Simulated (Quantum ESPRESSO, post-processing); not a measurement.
# Complex bands of AlP (zinc blende type) under compression and tension, part 4 of 4

How does squeezing or stretching AlP (zinc blende type) change its quality as a tunnel barrier?

Quantum ESPRESSO 7.5; plane-wave DFT, PBE, GBRV ultrasoft pseudopotentials.

So far. Step 6 (Ground state, a = 5.345 Å): The run needed 9 iterations to bring the estimated error under 1e-09 Ry.

The structure was built from a prototype and need not be the compound's stable phase.

## (14) Ground state, a = 5.675 Å

a6.scf.in reads:

```
&control
  prefix = 'a6.scf'
  outdir = './out'
  pseudo_dir = './pseudo'
  calculation = 'scf'
  tprnfor = .true.
/
&system
  ibrav = 0
  nat = 4
  ntyp = 2
  ecutwfc = 40
  ecutrho = 200
  occupations = 'fixed'
  nbnd = 12
/
&electrons
  conv_thr = 1e-09
  mixing_beta = 0.6
  electron_maxstep = 120
/
ATOMIC_SPECIES
  Al  26.9815  al_pbe_v1.uspp.F.UPF
  P   30.9738  p_pbe_v1.5.uspp.F.UPF
CELL_PARAMETERS angstrom
  4.01283098323366 0.00000000000000 0.00000000000000
  0.00000000000000 4.01283098323366 0.00000000000000
  0.00000000000000 0.00000000000000 5.67500000000000
ATOMIC_POSITIONS crystal
  Al  0.000000000000 0.000000000000 0.000000000000
  P   0.500000000000 0.000000000000 0.250000000000
  Al  0.500000000000 0.500000000000 0.500000000000
  P   0.000000000000 0.500000000000 0.750000000000
K_POINTS automatic
  6 6 6 0 0 0
```

Launch:

```sh
OMP_NUM_THREADS=1 mpirun -n 4 pw.x -nk 4 -in a6.scf.in > a6.scf.out
```

What it wrote:

```text
[banner, memory and clock lines left out]
Program PWSCF v.7.5 starts
[...]
Message from routine setup:
[...]
number of electrons       =        16.00
     number of Kohn-Sham states=           12
     kinetic-energy cutoff     =      40.0000  Ry
     charge density cutoff     =     200.0000  Ry
[...]
number of k points=    40
[...]
Dense  grid:    29397 G-vectors     FFT dimensions: (  36,  36,  50)
[...]
Starting wfcs are   16 randomized atomic wfcs
[...]
estimated scf accuracy    <       0.17893607 Ry
[...]
estimated scf accuracy    <       0.01965629 Ry
[...]
estimated scf accuracy    <       0.00227478 Ry
[...]
estimated scf accuracy    <       0.00027626 Ry
[...]
estimated scf accuracy    <       0.00001872 Ry
[...]
estimated scf accuracy    <       0.00000164 Ry
[...]
estimated scf accuracy    <       0.00000028 Ry
[...]
estimated scf accuracy    <       0.00000015 Ry
[...]
highest occupied, lowest unoccupied level (ev):     3.9641    5.7495
!    total energy              =     -44.62312601 Ry
     estimated scf accuracy    <          3.8E-11 Ry
[...]
one-electron contribution =       5.16154388 Ry
     hartree contribution      =       4.03045061 Ry
     xc contribution           =     -20.25672716 Ry
     ewald contribution        =     -33.55839333 Ry
     convergence has been achieved in   9 iterations
[...]
Total force =     0.000001     Total SCF correction =     0.000000
[...]
```

Run time: 7.3 s. Hardware: 4 MPI ranks of Intel Xeon at 2.70GHz, shared host; peak memory 0.36 GiB.

This step gave:

- free energy: -607.1286 eV
- valence top, on the run's zero: 3.964 eV
- conduction bottom, on the run's zero: 5.749 eV
- gap by band count: 1.785 eV

## (15) Complex bands with pwcond.x, a = 5.675 Å

a6.cbs.in reads:

```
&inputcond
  outdir = './out'
  prefixl = 'a6.scf'
  band_file = 'a6.cbs'
  ikind = 0
  ewind = 4.0
  epsproj = 1e-05
  nz1 = 7
  energy0 = 4.0
  denergy = -0.1
/
3
  0.00000000 0.00000000 1.00000000
  0.50000000 0.00000000 1.00000000
  0.50000000 0.50000000 1.00000000
51
```

Launch:

```sh
OMP_NUM_THREADS=1 mpirun -n 4 pwcond.x -in a6.cbs.in > a6.cbs.out
```

What it wrote:

```text
[banner, memory and clock lines left out]
Program PWCOND v.7.5 starts
[citation notice left out]

[...]
./out/a6.scf.save/

     IMPORTANT: XC functional enforced from input :
     Exchange-correlation= PBE
                           (   1   4   3   4   0   0   0)
     Any further DFT definition will be discarded
     Please, verify this is what you really want

     Reading collected, re-writing distributed wavefunctions

===== INPUT FILE containing the left lead =====

     GEOMETRY:

     lattice parameter (alat)  =       7.5832  a.u.
[...]
0.2282286  -0.0000000   3.9000000
  -0.3249843   0.0000000   3.9000000
   0.4882861   0.0000000   3.9000000
[... further energies and points left out ...]
---  E-Ef =   -0.9000000  k =    0.5000000   0.5000000
---  ie =         50  ik =          3
 Nchannels of the left tip =            0
 Right moving states:
   k1(2pi/a)   k2(2pi/a)   E-Ef (eV)
 Left moving states:
   k1(2pi/a)   k2(2pi/a)   E-Ef (eV)

---  E-Ef =   -1.0000000  k =    0.5000000   0.5000000
---  ie =         51  ik =          3
 Nchannels of the left tip =            0
 Right moving states:
   k1(2pi/a)   k2(2pi/a)   E-Ef (eV)
 Left moving states:
   k1(2pi/a)   k2(2pi/a)   E-Ef (eV)

[...]
```

Elapsed: 4.4 min, on 4 MPI ranks; peak memory 0.35 GiB.

Read from the output:

- peak of the smallest κ at the zone centre: 0.152 Å⁻¹
- energy of the peak at the zone centre: 1.1 eV
- peak of the smallest κ at (1/2, 0): 0.216 Å⁻¹

## (16) SCF with pw.x, a = 5.758 Å

a7.scf.in, as its differences from the input of step 14:

```diff
@@ -1,3 +1,3 @@
 &control
-  prefix = 'a6.scf'
+  prefix = 'a7.scf'
   outdir = './out'
@@ -25,5 +25,5 @@
 CELL_PARAMETERS angstrom
-  4.01283098323366 0.00000000000000 0.00000000000000
-  0.00000000000000 4.01283098323366 0.00000000000000
-  0.00000000000000 0.00000000000000 5.67500000000000
+  4.07152084607214 0.00000000000000 0.00000000000000
+  0.00000000000000 4.07152084607214 0.00000000000000
+  0.00000000000000 0.00000000000000 5.75800000000000
 ATOMIC_POSITIONS crystal
```

Launch:

```sh
OMP_NUM_THREADS=1 mpirun -n 4 pw.x -nk 4 -in a7.scf.in > a7.scf.out
```

What it wrote:

```text
[banner, memory and clock lines left out]
Program PWSCF v.7.5 starts
[...]
Message from routine setup:
[...]
number of electrons       =        16.00
     number of Kohn-Sham states=           12
     kinetic-energy cutoff     =      40.0000  Ry
     charge density cutoff     =     200.0000  Ry
[...]
number of k points=    40
[...]
Dense  grid:    30717 G-vectors     FFT dimensions: (  36,  36,  50)
[...]
Starting wfcs are   16 randomized atomic wfcs
[...]
estimated scf accuracy    <       0.17846192 Ry
[...]
estimated scf accuracy    <       0.02186624 Ry
[...]
estimated scf accuracy    <       0.00243135 Ry
[...]
estimated scf accuracy    <       0.00036763 Ry
[...]
estimated scf accuracy    <       0.00001602 Ry
[...]
estimated scf accuracy    <       0.00000014 Ry
[...]
estimated scf accuracy    <       0.00000009 Ry
[...]
estimated scf accuracy    <       0.00000002 Ry
[...]
estimated scf accuracy    <          4.2E-09 Ry
[...]
highest occupied, lowest unoccupied level (ev):     3.5978    5.4476
!    total energy              =     -44.60949648 Ry
     estimated scf accuracy    <          3.4E-10 Ry
[...]
one-electron contribution =       4.48353425 Ry
     hartree contribution      =       4.15263750 Ry
     xc contribution           =     -20.17100998 Ry
     ewald contribution        =     -33.07465824 Ry
     convergence has been achieved in  10 iterations
[...]
Total force =     0.000002     Total SCF correction =     0.000013
[...]
```

The job ended after 8 s (4 MPI ranks; peak memory 0.36 GiB; 30 s of CPU time).

Numbers from this step:

- free energy: -606.9431 eV
- valence top, on the run's zero: 3.598 eV
- conduction bottom, on the run's zero: 5.448 eV
- gap by band count: 1.850 eV

## (17) Complex band structure, a = 5.758 Å

a7.cbs.in, as its differences from the input of step 15:

```diff
@@ -2,4 +2,4 @@
   outdir = './out'
-  prefixl = 'a6.scf'
-  band_file = 'a6.cbs'
+  prefixl = 'a7.scf'
+  band_file = 'a7.cbs'
   ikind = 0
```

Launch:

```sh
OMP_NUM_THREADS=1 mpirun -n 4 pwcond.x -in a7.cbs.in > a7.cbs.out
```

What it wrote:

```text
[banner, memory and clock lines left out]
Program PWCOND v.7.5 starts
[citation notice left out]

[...]
./out/a7.scf.save/

     IMPORTANT: XC functional enforced from input :
     Exchange-correlation= PBE
                           (   1   4   3   4   0   0   0)
     Any further DFT definition will be discarded
     Please, verify this is what you really want

     Reading collected, re-writing distributed wavefunctions

===== INPUT FILE containing the left lead =====

     GEOMETRY:

     lattice parameter (alat)  =       7.6941  a.u.
[...]
-0.2855744  -0.0000000   3.9000000
  -0.2855744  -0.0000000   3.9000000
  -0.2855744  -0.0000000   3.9000000
[... further energies and points left out ...]
---  E-Ef =   -0.9000000  k =    0.5000000   0.5000000
---  ie =         50  ik =          3
 Nchannels of the left tip =            0
 Right moving states:
   k1(2pi/a)   k2(2pi/a)   E-Ef (eV)
 Left moving states:
   k1(2pi/a)   k2(2pi/a)   E-Ef (eV)

---  E-Ef =   -1.0000000  k =    0.5000000   0.5000000
---  ie =         51  ik =          3
 Nchannels of the left tip =            0
 Right moving states:
   k1(2pi/a)   k2(2pi/a)   E-Ef (eV)
 Left moving states:
   k1(2pi/a)   k2(2pi/a)   E-Ef (eV)

[...]
```

The job ended after 3.2 min (4 MPI ranks; peak memory 0.35 GiB; 13 min of CPU time).

The run finished, but its numbers are not taken as the system's. The fault: open channels inside the gap, a failure of the reduced basis.

## (18) Self-consistent run, a = 5.841 Å

a8.scf.in, as its differences from the input of step 16:

```diff
@@ -1,3 +1,3 @@
 &control
-  prefix = 'a7.scf'
+  prefix = 'a8.scf'
   outdir = './out'
@@ -25,5 +25,5 @@
 CELL_PARAMETERS angstrom
-  4.07152084607214 0.00000000000000 0.00000000000000
-  0.00000000000000 4.07152084607214 0.00000000000000
-  0.00000000000000 0.00000000000000 5.75800000000000
+  4.13021070891062 0.00000000000000 0.00000000000000
+  0.00000000000000 4.13021070891062 0.00000000000000
+  0.00000000000000 0.00000000000000 5.84100000000000
 ATOMIC_POSITIONS crystal
```

Launch:

```sh
OMP_NUM_THREADS=1 mpirun -n 4 pw.x -nk 4 -in a8.scf.in > a8.scf.out
```

What it wrote:

```text
[banner, memory and clock lines left out]
Program PWSCF v.7.5 starts
[...]
Message from routine setup:
[...]
number of electrons       =        16.00
     number of Kohn-Sham states=           12
     kinetic-energy cutoff     =      40.0000  Ry
     charge density cutoff     =     200.0000  Ry
[...]
number of k points=    40
[...]
Dense  grid:    32173 G-vectors     FFT dimensions: (  36,  36,  50)
[...]
Starting wfcs are   16 randomized atomic wfcs
[...]
estimated scf accuracy    <       0.17878196 Ry
[...]
estimated scf accuracy    <       0.02449792 Ry
[...]
estimated scf accuracy    <       0.00261628 Ry
[...]
estimated scf accuracy    <       0.00048846 Ry
[...]
estimated scf accuracy    <       0.00000127 Ry
[...]
estimated scf accuracy    <       0.00000068 Ry
[...]
estimated scf accuracy    <       0.00000009 Ry
[...]
estimated scf accuracy    <          4.4E-09 Ry
[...]
highest occupied, lowest unoccupied level (ev):     3.2512    4.8928
!    total energy              =     -44.59180386 Ry
     estimated scf accuracy    <          2.0E-10 Ry
[...]
one-electron contribution =       3.82807827 Ry
     hartree contribution      =       4.27416754 Ry
     xc contribution           =     -20.08937886 Ry
     ewald contribution        =     -32.60467080 Ry
     convergence has been achieved in   9 iterations
[...]
Total force =     0.000001     Total SCF correction =     0.000006
[...]
```

Run time: 7.8 s. Hardware: 4 MPI ranks; peak memory 0.37 GiB.

Numbers from this step:

| Item | Value |
| --- | --- |
| free energy | -606.7024 eV |
| valence top, on the run's zero | 3.251 eV |
| conduction bottom, on the run's zero | 4.893 eV |
| gap by band count | 1.642 eV |

## (19) Complex band structure, a = 5.841 Å

a8.cbs.in, as its differences from the input of step 17:

```diff
@@ -2,4 +2,4 @@
   outdir = './out'
-  prefixl = 'a7.scf'
-  band_file = 'a7.cbs'
+  prefixl = 'a8.scf'
+  band_file = 'a8.cbs'
   ikind = 0
```

Launch:

```sh
OMP_NUM_THREADS=1 mpirun -n 4 pwcond.x -in a8.cbs.in > a8.cbs.out
```

What it wrote:

```text
[banner, memory and clock lines left out]
Program PWCOND v.7.5 starts
[citation notice left out]

[...]
./out/a8.scf.save/

     IMPORTANT: XC functional enforced from input :
     Exchange-correlation= PBE
                           (   1   4   3   4   0   0   0)
     Any further DFT definition will be discarded
     Please, verify this is what you really want

     Reading collected, re-writing distributed wavefunctions

===== INPUT FILE containing the left lead =====

     GEOMETRY:

     lattice parameter (alat)  =       7.8050  a.u.
[...]
0.2854186   0.0000000  -1.0000000
   0.2854186   0.0000000  -1.0000000
   0.2854186   0.0000000  -1.0000000
   0.2854186   0.0000000  -1.0000000
   0.2854186   0.0000000  -1.0000000
   0.2854186   0.0000000  -1.0000000
   0.2854186   0.0000000  -1.0000000
   0.2854186   0.0000000  -1.0000000
   0.2854186   0.0000000  -1.0000000
   0.2854186   0.0000000  -1.0000000
   0.2854186   0.0000000  -1.0000000
   0.2887980   0.0000000  -1.0000000
   0.2898079  -0.0000000  -1.0000000
   0.2924914   0.0000000  -1.0000000
   0.3048284   0.0000000  -1.0000000
   0.3123881  -0.0000000  -1.0000000
   0.3690432   0.0000000  -1.0000000
   0.4253039  -0.0000000  -1.0000000

[...]
```

It took 3.4 min on 4 MPI ranks; peak memory 0.35 GiB; 13 min of CPU time.

The run finished, but its numbers are not taken as the system's. The fault: open channels inside the gap, a failure of the reduced basis.

## (20) The series side by side

Energy, gap and decay by lattice constant:

```csv
a (Å),energy over the lowest (eV a cell),gap on the mesh (eV),slowest κ at mid-gap (1/Å),at k across,peak of κ at the zone centre (1/Å)
5.179,0.824,1.22,0.180,"(1/2, 1/2)",0.215
5.262,0.437,1.34,0.185,the zone centre,0.214
5.345,0.181,1.45,0.182,the zone centre,0.214
5.427,0.041,1.55,0.178,the zone centre,0.205
5.510,0.000,1.63,0.171,the zone centre,0.190
5.593,0.046,1.71,0.161,the zone centre,0.171
5.675,0.165,1.79,0.149,the zone centre,0.152
5.758,0.351,1.85,-,-,-
5.841,0.592,1.64,-,-,-
```

## (21) The arithmetic

Through 10 Å of barrier T ∝ exp(−2κd) is exp(−20 × 0.180) = 0.027 at a = 5.179 Å and exp(−20 × 0.149) = 0.051 at 5.675 Å, interfaces aside.

## (22) Outcome

```
lattice constant of least energy              : 5.506 Å
at a = 5.179 Å: gap, slowest decay at mid-gap : 1.22 eV, 0.180 1/Å
at a = 5.262 Å: gap, slowest decay at mid-gap : 1.34 eV, 0.185 1/Å
at a = 5.345 Å: gap, slowest decay at mid-gap : 1.45 eV, 0.182 1/Å
at a = 5.427 Å: gap, slowest decay at mid-gap : 1.55 eV, 0.178 1/Å
at a = 5.510 Å: gap, slowest decay at mid-gap : 1.63 eV, 0.171 1/Å
at a = 5.593 Å: gap, slowest decay at mid-gap : 1.71 eV, 0.161 1/Å
at a = 5.675 Å: gap, slowest decay at mid-gap : 1.79 eV, 0.149 1/Å
```

What this shows: At a = 5.510 Å, the point nearest the energy minimum, the gap is 1.63 eV and the slowest state decays with κ = 0.171 1/Å at mid-gap (PBE, GBRV ultrasoft). A third-order Birch-Murnaghan fit puts the least energy at a = 5.506 Å. As the lattice grows from 5.18 to 5.67 Å the gap rises (1.22 to 1.79 eV) and the slowest decay at mid-gap changes direction (0.180 to 0.149 1/Å). The slowest decay moves between points: (1/2, 1/2) at 5.18 Å, the zone centre at 5.26 Å, the zone centre at 5.34 Å, the zone centre at 5.43 Å, the zone centre at 5.51 Å, the zone centre at 5.59 Å and the zone centre at 5.67 Å. In a two-band model κ at mid-gap is 0.5123 √(m* E_g/4) with m* in electron masses; the values here ask for m* of 0.19 to 0.40, while κ/E_g runs from 0.083 to 0.147 1/(Å eV). κ at mid-gap is interpolated between grid points. Where the gap is indirect this mass is a fitting number, not a band mass. 2 of the lattice constants gave no usable decay constant. The strain is hydrostatic. Only three points across the current were solved, and the gap is that of the SCF mesh. A semilocal gap is too small, and so are decay constants deep inside it.

[Logs are printed without paths, hosts, clocks, repeated set-up lines and the standing remarks that a program may print on its own settings, such as how far it seeks lower states.]

[Hosts, paths, dates, database ids (printed as entryN), source tags and the programs' standing remarks are cut or masked in the printed files.]

[Maps of the electrostatic potential energy from the unnamed code leave out the sawtooth potential of an applied field or a dipole correction, so their vacuum need not be flat; planar profiles and work functions include it.]
